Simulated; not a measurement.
System: GeCl2 (model cell, started as rutile), space group P4_2/mnm.

```xyz
6
Lattice="6.3208 0.0000 0.0000 0.0000 6.3208 0.0000 0.0000 0.0000 3.9452" Properties=species:S:1:pos:R:3 pbc="T T T"
Ge    0.0000    0.0000    0.0000
Ge    3.1604    3.1604    1.9726
Cl    1.8877    1.8877    0.0000
Cl    4.4331    4.4331    0.0000
Cl    5.0481    1.2727    1.9726
Cl    1.2727    5.0481    1.9726
```

Computed with an electronic-structure code: DFT r2SCAN, scalar-relativistic, plane waves, PAW. Settings: cutoff 500 eV, 4×4×8 k-mesh, fixed occupations. With the field response the log warns that the k mesh is coarse for the force constants too, so the frequencies may not be converged. The starting cell was built on a prototype and not taken from a measurement, so the phase need not exist.

Transverse modes; imaginary modes are left out.

Question: Give the infrared spectrum at this level of theory.

6 atoms give 15 optical modes at Γ; symmetry groups them and decides which can show, and 3 distinct lines are stronger than 1 % of the strongest. The crystal has an inversion centre, so only odd (u) modes absorb infrared light. The strongest infrared line lies at 16 cm⁻¹ (A2u), followed by 178 (Eu) and 78 (Eu).

Lines of the infrared spectrum (strongest = 100):

```
position (cm⁻¹)  label  relative intensity
             16    A2u                 100
             70    B1u                 0.0
             78     Eu                 8.5
            107    A2g                 0.0
            150     Eg                 0.0
            178     Eu                  12
            199    A1g                 0.0
            247    B2g                 0.0
```

Run time: 4.4 min on 8 threads of Arm Neoverse N1, shared host (DFPT phonons, r2SCAN, GeCl2, 6 atoms, k-mesh 4×4×8, cutoff 500 eV).

[Logs are printed without paths, hosts, clocks, repeated set-up lines and the standing remarks that a program may print on its own settings, such as how far it seeks lower states.]

[Hosts, paths, dates, database ids (printed as entryN), source tags and the programs' standing remarks are cut or masked in the printed files.]
